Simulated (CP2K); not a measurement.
Two runs for the C K edge of trans-1,2-dichloroethylene. Run A: CP2K XAS_TDP, all-electron GAPW, PBEh(45%), aug-pc-1, TDA, no relativity. Run B differs in one setting.

First lines with a strength over 0.0015. A:

| atom | energy (eV) | states | strength, one atom |
| --- | --- | --- | --- |
| C2 (bonded to C, Cl and H), 2 alike | 282.01 | 1 | 0.0558 |
|  | 283.72 | 1 | 0.0482 |
|  | 285.70 | 1 | 0.0137 |
|  | 286.78 | 1 | 0.0048 |
|  | 287.44 | 2 | 0.0055 |

B:

| atom | energy (eV) | states | strength, one atom |
| --- | --- | --- | --- |
| C2 (bonded to C, Cl and H), 2 alike | 287.22 | 1 | 0.0548 |
|  | 288.94 | 1 | 0.0473 |
|  | 290.92 | 1 | 0.0134 |
|  | 292.00 | 1 | 0.0047 |
|  | 292.65 | 2 | 0.0054 |

**Question.** Which was it: the basis, GW2X switched on, the functional, scalar relativity switched on?

GW2X switched on. GW2X shifts an atom's lines together and keeps their spacings. Against PBEh(45%) in aug-pc-1, the leading line moves by +5.21 eV, to 287.22 eV.

What the underlying runs cost (CP2K, core-level spectrum, PBEh(45%), all-electron, C2H2Cl2, 6 atoms, basis aug-pc-1): 2 runs, 14 to 38 s each, on 2 threads of Arm Neoverse V2, shared host.

[Hosts, paths, dates, database ids (printed as entryN), source tags and the programs' standing remarks are cut or masked in the printed files.]
